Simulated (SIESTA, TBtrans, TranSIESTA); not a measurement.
# Green-function transport: Rh chain with one Pt atom in line (relaxed at zero bias, lead layers held), part 2 of 4

Aim: the current through Rh chain with one Pt atom in line (relaxed at zero bias, lead layers held) as the bias grows, with the potential solved under bias. The current runs along the third cell vector; the first and last atoms are layers of the leads.

SIESTA 5.4.2, TranSIESTA 5.4.2 and TBtrans 5.4.2; LDA, numerical atomic orbitals (DZP), PseudoDojo norm-conserving files converted to PSML; Green functions with half-infinite leads (the session's first sound run).

So far. Step 2 (Relaxation with the leads held): The path lists 3 of the run's 4 geometries; the energy of the last one is missing from the table. From the first geometry to the last the energy changes by -0.00910 eV. Step 3 (One principal layer of the lead): SIESTA lists orbital radii in bohr. The longest on the lead's atoms, 7.18 bohr, is 3.80 Å, so two such orbitals overlap up to 7.60 Å; the nearest atoms of layers two apart are 11.50 Å apart.

## (4) The junction at zero bias

This step: LDA, numerical atomic orbitals (DZP), PseudoDojo norm-conserving files converted to PSML; open system by non-equilibrium Green functions (TranSIESTA 5.4.2).

System of this step: Rh chain with one Pt atom in line as built, then relaxed. The cell holds 13 atoms: 12 Rh and 1 Pt. Its edges and angles: a = 9.000 Å, b = 9.000 Å, c = 30.000 Å, α = 90.0°, β = 90.0°, γ = 90.0°. Regions: left electrode layer, 4 atoms (4 Rh); scattering region, 5 atoms (4 Rh and 1 Pt); right electrode layer, 4 atoms (4 Rh). Vacuum lies along a and b. The structure's axis is c.

The scattering region is made self-consistent with the leads attached; the density comes from a contour in the complex plane, and the charge is free to flow in or out.

Input file DEV.fdf:

```
SystemLabel DEV
NumberOfAtoms 13
NumberOfSpecies 2
%block ChemicalSpeciesLabel
  1 45 Rh
  2 78 Pt
%endblock ChemicalSpeciesLabel
LatticeConstant 1.0 Ang
%block LatticeVectors
  9.000000 0.000000 0.000000
  0.000000 9.000000 0.000000
  0.000000 0.000000 30.000000
%endblock LatticeVectors
AtomicCoordinatesFormat Ang
%block AtomicCoordinatesAndAtomicSpecies
  4.500000 4.500000 1.150000 1
  4.500000 4.500000 3.450000 1
  4.500000 4.500000 5.750000 1
  4.500000 4.500000 8.050000 1
  4.500000 4.500000 10.341928 1
  4.500000 4.500000 12.631057 1
  4.500000 4.500000 15.000007 2
  4.500000 4.500000 17.368990 1
  4.500000 4.500000 19.658064 1
  4.500000 4.500000 21.950000 1
  4.500000 4.500000 24.250000 1
  4.500000 4.500000 26.550000 1
  4.500000 4.500000 28.850000 1
%endblock AtomicCoordinatesAndAtomicSpecies
XC.Functional LDA
XC.Authors PW92
PAO.BasisSize DZP
PAO.EnergyShift 0.01 Ry
PAO.SplitNorm 0.15
Mesh.Cutoff 300 Ry
ElectronicTemperature 300 K
Spin non-polarized
MaxSCFIterations 200
SCF.MustConverge true
SCF.DM.Tolerance 0.002
SCF.H.Tolerance 0.03 eV
TS.SCF.DM.Tolerance 0.0001
TS.SCF.H.Tolerance 2.205e-04 Ry
SCF.Mixer.Method Pulay
SCF.Mixer.Weight 0.1
SCF.Mixer.History 10
WriteMullikenPop 1
%block kgrid.MonkhorstPack
  1 0 0 0.0
  0 1 0 0.0
  0 0 6 0.0
%endblock kgrid.MonkhorstPack
%block TS.Elecs
  Left
  Right
%endblock TS.Elecs
%block TS.Elec.Left
  HS ELEC.TSHS
  DM-init bulk
  chemical-potential Left
  semi-inf-direction -A3
  electrode-position 1
  bulk true
  Eta 0.0001 eV
  Out-of-core true
  tbt.Out-of-core false
%endblock TS.Elec.Left
%block TS.Elec.Right
  HS ELEC.TSHS
  DM-init bulk
  chemical-potential Right
  semi-inf-direction +A3
  electrode-position end -1
  bulk true
  Eta 0.0001 eV
  Out-of-core true
  tbt.Out-of-core false
%endblock TS.Elec.Right
%block TS.ChemPots
  Left
  Right
%endblock TS.ChemPots
%block TS.ChemPot.Left
  mu V/2
  contour.eq
    begin
      C-Left
      T-Left
    end
%endblock TS.ChemPot.Left
%block TS.Contour.C-Left
  part circle
  from -120.0 eV + V/2 to -10 kT + V/2
  points 40
  method g-legendre
%endblock TS.Contour.C-Left
%block TS.Contour.T-Left
  part tail
  from prev to inf
  points 10
  method g-fermi
%endblock TS.Contour.T-Left
%block TS.ChemPot.Right
  mu -V/2
  contour.eq
    begin
      C-Right
      T-Right
    end
%endblock TS.ChemPot.Right
%block TS.Contour.C-Right
  part circle
  from -120.0 eV - V/2 to -10 kT - V/2
  points 40
  method g-legendre
%endblock TS.Contour.C-Right
%block TS.Contour.T-Right
  part tail
  from prev to inf
  points 10
  method g-fermi
%endblock TS.Contour.T-Right
TS.Elecs.Neglect.Principal true
TS.Contours.Eq.Pole 2.5 eV
%block TS.Contours.nEq
  neq
%endblock TS.Contours.nEq
%block TS.Contour.nEq.neq
  part line
  from -|V|/2 - 5 kT to |V|/2 + 5 kT
  delta 0.02 eV
  method mid-rule
%endblock TS.Contour.nEq.neq
SaveElectrostaticPotential true
DM.UseSaveDM true
SolutionMethod transiesta
TS.Voltage 0 eV
TS.SCF.dQ.Converge false
TS.Contours.nEq.Eta 0.005 eV
```

Command:

```sh
> OMP_NUM_THREADS=1 mpirun -n 2 siesta DEV.fdf > main.scf0.out
```

The log of the run:

```text
[set-up: chosen lines alone; mixer, timer, moment and ruler lines and repeats of a warning are left out throughout]
                           *  WELCOME TO SIESTA  *
reinit: Reading from file DEV.fdf
reinit: System Label: DEV
Semicore shell(s) with  8 electrons included in the valence for Rh
Semicore shell(s) with  8 electrons included in the valence for Pt
# WARNING: This information might be incomplete!
siesta: System type = chain
initatomlists: Number of atoms, orbitals, and projectors:     13   247   248
redata: Spin configuration                          = none
redata: Mesh Cutoff                                 =   300.0000 Ry
redata: Max. number of SCF Iter                     =      200
Total number of electrons:   222.000000
siesta: k-grid: Number of k-points = 4
ts: Voltage                                         =    0.0000 Volts
ts: Electronic temperature                          =  300.000000 K
ts: Solution method                                 =    BTD
ts:           >> Electrodes <<
ts: >> Left
ts:   Semi-infinite direction for electrode         = negative wrt. E3
ts:   Chemical shift                                =    0.000000 eV
ts:   Electronic temperature                        =  300.000000 K
ts:   Bulk H, S in electrode region                 =    T
ts: >> Right
ts:   Semi-infinite direction for electrode         = positive wrt. E3
ts:   Chemical shift                                =    0.000000 eV
ts:   Electronic temperature                        =  300.000000 K
ts:   Bulk H, S in electrode region                 =    T
ts:            >> Residual contour <<
ts:    Number of poles                              =   16
ts:          >> Equilibrium contour <<
 Left principal cell is perfect!
 Right principal cell is perfect!
Attempting to read DM, EDM from TSDE file... Failed...
Attempting to read DM from file... Failed...
transiesta: Initialization run using siesta
InitMesh: MESH = 96 x 96 x 320 = 2949120
InitMesh: Mesh cutoff (required, used) =   300.000   314.456 Ry
[...]
iscf     Eharris(eV)        E_KS(eV)     FreeEng(eV)     dDmax    Ef(eV) dHmax(eV)
   scf:    1   -41573.667423   -41725.080213   -41725.267801  0.966411 -2.155739 33.821453
   scf:    2   -41108.591734   -41552.609393   -41552.703526  0.836251 -3.323021 66.477826
   scf:    3   -40652.856778   -41535.417380   -41535.513344  0.902680 -2.673579 88.735561
   scf:    4   -41785.397523   -41714.271845   -41714.451129  0.737107 -3.971756 59.089279
   scf:    5   -41804.681118   -41780.971809   -41781.118266  0.354591 -4.943249 12.419758
   scf:    6   -41713.965260   -41760.355993   -41760.501391  0.377495 -4.926435 32.328730
   scf:    7   -41757.459558   -41778.239350   -41778.380294  0.417641 -4.995146 15.780696
   scf:    8   -41773.028798   -41785.495082   -41785.652840  0.205607 -5.015368  8.958428
   scf:    9   -41788.528550   -41787.996473   -41788.158127  0.087470 -5.023254  2.987087
   scf:   10   -41787.696628   -41788.082146   -41788.248941  0.044528 -5.019470  4.584112
   scf:   11   -41771.333942   -41783.089584   -41783.266909  0.207312 -4.933025 13.808995
   scf:   12   -41774.292316   -41786.331681   -41786.514713  0.223683 -4.916191  7.339430
   scf:   13   -41782.001733   -41787.832506   -41788.019682  0.175116 -4.950528  5.255641
   scf:   14   -41785.377043   -41788.409506   -41788.600347  0.133123 -4.907584  3.431391
   scf:   15   -41782.683719   -41787.567448   -41787.761822  0.105868 -4.901531  6.637208
   scf:   16   -41789.112942   -41789.087043   -41789.281420  0.056441 -4.907524  0.472446
   scf:   17   -41788.962758   -41789.061587   -41789.255675  0.017969 -4.910487  0.902674
   scf:   18   -41789.111767   -41789.095862   -41789.290633  0.007899 -4.908352  0.363782
   scf:   19   -41789.091676   -41789.094369   -41789.289049  0.002215 -4.908205  0.386552
   scf:   20   -41789.102610   -41789.099782   -41789.294530  0.002584 -4.907665  0.256991
   scf:   21   -41789.095966   -41789.098582   -41789.292765  0.003377 -4.908239  0.347151
   scf:   22   -41789.091546   -41789.095678   -41789.290219  0.002749 -4.906284  0.418756
   scf:   23   -41789.091425   -41789.093860   -41789.288201  0.002085 -4.903423  0.523750
   scf:   24   -41789.101453   -41789.098064   -41789.292165  0.002014 -4.900820  0.401475
[... further lines left out ...]
ts-q:    85.364    67.212     0.795    67.212     0.794  0.164E+00
ts-scf:    5   -51751.603959   -51751.606036   -51751.606036  0.018027 -4.888845  1.367111
ts-q:    85.220    67.212     0.792    67.212     0.791  0.156E-01
ts-scf:    6   -51749.474570   -51750.566310   -51750.566310  0.013924 -4.888845  0.099847
ts-q:    85.226    67.212     0.790    67.212     0.790  0.181E-01
ts-scf:    7   -51750.185901   -51750.376722   -51750.376722  0.003091 -4.888845  0.150648
ts-q:    85.223    67.212     0.790    67.212     0.790  0.152E-01
ts-scf:    8   -51750.277647   -51750.327593   -51750.327593  0.002093 -4.888845  0.138213
ts-q:    85.170    67.212     0.794    67.212     0.793 -0.306E-01
ts-scf:    9   -51750.304218   -51750.325202   -51750.325202  0.008980 -4.888845  0.652108
ts-q:    85.208    67.212     0.793    67.212     0.793  0.565E-02
ts-scf:   10   -51750.570385   -51750.451711   -51750.451711  0.009600 -4.888845  0.028028
ts-q:    85.205    67.212     0.792    67.212     0.792  0.107E-02
ts-scf:   11   -51750.365517   -51750.409245   -51750.409245  0.002674 -4.888845  0.145550
ts-q:    85.208    67.212     0.792    67.212     0.792  0.535E-02
ts-scf:   12   -51750.494170   -51750.452203   -51750.452203  0.002173 -4.888845  0.018843
ts-q:    85.212    67.212     0.792    67.212     0.792  0.910E-02
ts-scf:   13   -51750.454692   -51750.453427   -51750.453427  0.000737 -4.888845  0.033499
ts-q:    85.210    67.212     0.792    67.212     0.792  0.630E-02
ts-scf:   14   -51750.423391   -51750.438465   -51750.438465  0.000375 -4.888845  0.003662
ts-q:    85.210    67.212     0.792    67.212     0.792  0.671E-02
ts-scf:   15   -51750.434563   -51750.436508   -51750.436508  0.000069 -4.888845  0.003529
ts-q:    85.210    67.212     0.792    67.212     0.792  0.649E-02
ts-scf:   16   -51750.429168   -51750.432842   -51750.432842  0.000047 -4.888845  0.000806
SCF Convergence by DM+H criterion
max |DM_out - DM_in|         :     0.0000467591
max |H_out - H_in|      (eV) :     0.0008058191
     Q(TS) - Q(dev)          :     0.0064885288
SCF cycle converged after 16 iterations
[...]
siesta: E_KS(eV) =           -41788.8895
[...]
Max    0.713607    constrained
[...]
Max    0.635470    constrained
[...]
transiesta: Charge distribution, target =    222.00000
Total charge                  [Q]  :    222.00649
Device                        [D]  :     85.20986
Left                          [E1] :    67.21233
Left                 / device [C1] :     0.79214
Right                         [E2] :    67.21233
Right                / device [C2] :     0.79215
Other                         [O]  :      0.78767
Excess charge                [dQ]  :  6.48853E-03
[...]
siesta: Final energy (eV):
siesta:  Band Struct. =   -6915.238830
siesta:       Kinetic =   13782.432234
siesta:       Hartree =   32528.374644
siesta:         Edftu =       0.000000
siesta:       Eso     =       0.000000
siesta:    Ext. field =       0.000000
siesta:         Exch. =   -6207.601230
siesta:         Corr. =    -554.319214
siesta:     Bulk bias =       0.000000
siesta:   Exch.-corr. =   -6761.920445
siesta:  Ion-electron =  -80208.911132
siesta:       Ion-ion =   -1128.864827
siesta:       Ekinion =       0.000000
siesta: D3 dispersion =       0.000000
siesta:         Total =  -41788.889524
ts:         E-dN  =       0.000000
ts:     Band Stru =   -2724.428622
ts:       Kinetic =    5278.618544
ts:      Ion-elec =  -81666.640759
ts:         Total =  -51750.432842
siesta:         Fermi =      -4.888845
siesta: Atomic forces (eV/Ang):
siesta:      1    0.000000    0.000000    0.023236
siesta:      2    0.000000    0.000000   -0.032132
siesta:      3    0.000000    0.000000   -0.044450
siesta:      4   -0.000000    0.000000    0.713607
siesta:      5    0.000000    0.000000   -0.635470
siesta:      6   -0.000000    0.000000   -0.061640
siesta:      7    0.000000    0.000000    0.000439
siesta:      8   -0.000000    0.000000    0.060990
siesta:      9    0.000000   -0.000000    0.635375
siesta:     10    0.000000    0.000000   -0.713123
siesta:     11   -0.000000    0.000000    0.044450
siesta:     12    0.000000    0.000000    0.032068
siesta:     13   -0.000000    0.000000   -0.023292
siesta: ----------------------------------------
siesta:    Tot    0.000000    0.000000    0.000058
[...]
WARNING: BASIS_ENTHALPY and BASIS_HARRIS_ENTHALPY files are deprecated. They will be removed in future releases.
[...]
Mulliken Atomic Populations:
Atom #   charge [q] valence [e]  Species
     1     0.000000   17.000000  Rh
     2     0.000001   16.999999  Rh
     3     0.000522   16.999478  Rh
     4    -0.002761   17.002761  Rh
     5    -0.015450   17.015450  Rh
     6    -0.071477   17.071477  Rh
     7     0.171757   17.828243  Pt
     8    -0.071430   17.071430  Rh
     9    -0.015410   17.015410  Rh
    10    -0.002764   17.002764  Rh
    11     0.000523   16.999477  Rh
    12     0.000000   17.000000  Rh
    13    -0.000000   17.000000  Rh
--------------------
 Total    -0.006489
[...]
dhscf: Vacuum level (max, mean) =    0.247338    0.105212 eV
[...]
Job completed
Job completed
```

Run time: 38 s. Hardware: 2 MPI ranks of Arm Neoverse V2, shared host; peak memory 0.78 GiB.

Numbers from this step:

```yaml
orbitals: 247
excess_charge_of_the_open_region: 0.00649 e
```

The open region is not held to a fixed charge; it ends 0.0065 electron over neutrality, which is small.

## (5) Transmission at zero bias

This step: LDA, numerical atomic orbitals (DZP), PseudoDojo norm-conserving files converted to PSML; open system by non-equilibrium Green functions (TBtrans 5.4.2).

With the Hamiltonian fixed, the transmission follows on an energy grid along the real axis; no further self-consistency is needed.

Input file TBT.fdf:

```
TS.Voltage 0 eV
%block TBT.k
  1 0 0 0.0
  0 1 0 0.0
  0 0 1 0.0
%endblock TBT.k
%block TBT.Contour.line
  from -2.0125 eV to 2.0125 eV
  delta 0.025 eV
  method mid-rule
%endblock TBT.Contour.line
TBT.T.Bulk true
TBT.DOS.Gf true
TBT.T.Eig 3
TBT.Elecs.Eta 0.0001 eV
TBT.DOS.A true
TBT.Current.Orb true
%include DEV.fdf
```

Command:

```sh
> OMP_NUM_THREADS=1 mpirun -n 2 tbtrans TBT.fdf > main.tbt0.out
```

The log of the run:

```text
[set-up: chosen lines alone; mixer, timer, moment and ruler lines and repeats of a warning are left out throughout]
                           *  WELCOME TO TBtrans  *
reinit: Reading from file TBT.fdf
reinit: System Label: DEV
tbt: Number of transport k-points = 1
tbt: Electronic temperature (reference)             =  300.0000 K
tbt: No applied bias
tbt:           >> Electrodes <<
tbt: >> Left
tbt:   Chemical shift                               =    0.000000 eV
tbt:   Electronic temperature                       =  300.000000 K
tbt:   Electrode self-energy imaginary Eta          =  0.1000E-03 eV
tbt: >> Right
tbt:   Chemical shift                               =    0.000000 eV
tbt:   Electronic temperature                       =  300.000000 K
tbt:   Electrode self-energy imaginary Eta          =  0.1000E-03 eV
ts:              >> TBtrans contour <<
 Left principal cell is perfect!
 Right principal cell is perfect!
Region (5): [A]-device
  [ 5 -- 9 ]
  [ 1 -- 4 ]
  [ 5 -- 7 ]
  [ 10 -- 13 ]
  [ 7 -- 9 ]
Region (2): [TRI] device region
tbt: [memory] sum of electrode and sparse: 1.103 MB
tbt: Estimated file size of DEV.TBT.nc: 4.489 MB
[...]
Currents (ensure entire Fermi function window):
Left -> Right, V [V] / I [A]:  0.00000     V /  0.00000     A
Left -> Right, V [V] / P [W]:  0.00000     V /  0.00000     W
```

Wall time 4.4 s (2 MPI ranks); peak memory 0.18 GiB.

Numbers from this step:

```
transmission at the Fermi level : 4.865
open channels of the lead       : 5.988
conductance                     : 4.361 G₀
thermopower                     : 17.49 μV/K
```

One spin. The transmission by energy, zero at the Fermi level:

```tsv
energy (eV)	transmission
-2.000	2.82
-1.800	2.81
-1.600	2.82
-1.400	2.82
-1.200	2.85
-1.000	3.81
-0.800	4.40
-0.600	4.25
-0.400	4.37
-0.200	4.65
-0.025	4.92
0.000	4.87
0.200	3.50
0.400	3.47
0.600	3.41
0.800	3.26
1.000	2.67
1.200	0.904
1.400	0.922
1.600	0.940
1.800	0.955
2.000	0.969
```

Mulliken DOS an atom, one spin over height of the atomic layer and energy from the Fermi level.

Ten even steps from '_' (0.06 states/eV) to '@' (3.99 states/eV), each cell a mean:
```
__________
__________
__________
__________
__________
::......::
--::..::--
::::..::::
..........
..........
::::..::::
%%@@--@@%%
::##::##::
--++::++--
**------**
##--++--##
--::==::--
____..____
..--++--..
__________
__________
__________
```
Columns: height of the atomic layer (Å) from 10.3 to 19.7; rows upwards: energy from the Fermi level (eV) from -2 to 2.

One spin. Table of open channels of the lead by energy, zero at the Fermi level:

energy (eV), open channels of the lead and a bar from the least value:
```
   -2.000       3.00 ############
   -1.800       3.00 ############
   -1.600       3.00 ############
   -1.400       3.00 ############
   -1.200       3.00 ############
   -1.000       5.98 ##############################
   -0.800       5.99 ##############################
   -0.600       6.00 ##############################
   -0.400       6.00 ##############################
   -0.200       5.99 ##############################
    0.000       5.99 ##############################
    0.200       4.00 ##################
    0.400       4.00 ##################
    0.600       4.00 ##################
    0.800       4.00 ##################
    1.000       3.00 ############
    1.200       1.00 
    1.400       1.00 
    1.600       1.00 
    1.800       1.00 
    2.000       1.00
```

The density of states, device has structure finer than the step of the table below, so its rows give means over 0.1 eV, whole bins alone (the curve runs from -2 to 2 eV). Peaks (eV: height): -1.32: 19.8, -0.95: 11.3, 0.00: 25.5.

One spin; device region. Density of states, device against energy, zero at the Fermi level; means over each step:

energy (eV), density of states, device (states/eV) and a bar:
```
     -1.9        1.9 ###
     -1.8        1.8 ###
     -1.7        1.8 ###
     -1.6        1.8 ###
     -1.5        1.8 ###
     -1.4        2.0 ###
     -1.3        7.0 ############
     -1.2        1.8 ###
     -1.1        2.1 ###
     -1.0        7.6 #############
     -0.9       11.1 ###################
     -0.8       10.8 ###################
     -0.7       10.2 #################
     -0.6        9.2 ################
     -0.5        8.4 ##############
     -0.4        8.1 ##############
     -0.3        8.6 ###############
     -0.2       10.6 ##################
     -0.1       14.9 ##########################
      0.0       17.2 ##############################
      0.1        3.3 #####
      0.2        3.3 #####
      0.3        3.5 #####
      0.4        3.6 ######
      0.5        3.9 ######
      0.6        4.2 #######
      0.7        4.7 ########
      0.8        5.4 #########
      0.9        4.2 #######
      1.0        3.7 ######
      1.1        3.3 #####
      1.2        0.5 
      1.3        0.5 
      1.4        0.4 
      1.5        0.4 
      1.6        0.4 
      1.7        0.4 
      1.8        0.4 
      1.9        0.4
```

The eigenchannel transmission by energy, zero at the Fermi level:

```tsv
energy (eV)	channel 1	channel 2	channel 3
-2.000	0.968	0.926	0.926
-1.800	0.969	0.922	0.922
-1.600	0.970	0.923	0.923
-1.400	0.964	0.926	0.926
-1.200	0.985	0.931	0.931
-1.000	0.984	0.937	0.937
-0.800	0.986	0.942	0.942
-0.600	0.988	0.946	0.946
-0.400	0.989	0.950	0.950
-0.200	0.991	0.952	0.952
0.000	0.991	0.953	0.953
0.200	0.991	0.952	0.952
0.400	0.991	0.950	0.950
0.600	0.989	0.945	0.945
0.800	0.983	0.934	0.934
1.000	0.893	0.887	0.887
1.200	0.904	3.9e-8	3.9e-8
1.400	0.922	1.3e-9	1.3e-9
1.600	0.940	2.6e-10	2.6e-10
1.800	0.955	9.7e-11	9.7e-11
2.000	0.969	5.6e-11	5.6e-11
```

The conductance is 4.36 G0. That is a thermal mean; T at the Fermi level itself gives 4.87 G0. By hand: With G0 = 2e²/h = 77.48 µS, G = 4.36 × 77.48 µS = 338 µS, a resistance of 2.96 kΩ.

(Continued in part 3 of 4.)

[Logs are printed without paths, hosts, clocks, repeated set-up lines and the standing remarks that a program may print on its own settings, such as how far it seeks lower states.]

[Hosts, paths, dates, database ids (printed as entryN), source tags and the programs' standing remarks are cut or masked in the printed files.]

[The hand estimate by Mott's formula is printed only where it lies within 25 % of the full integral.]
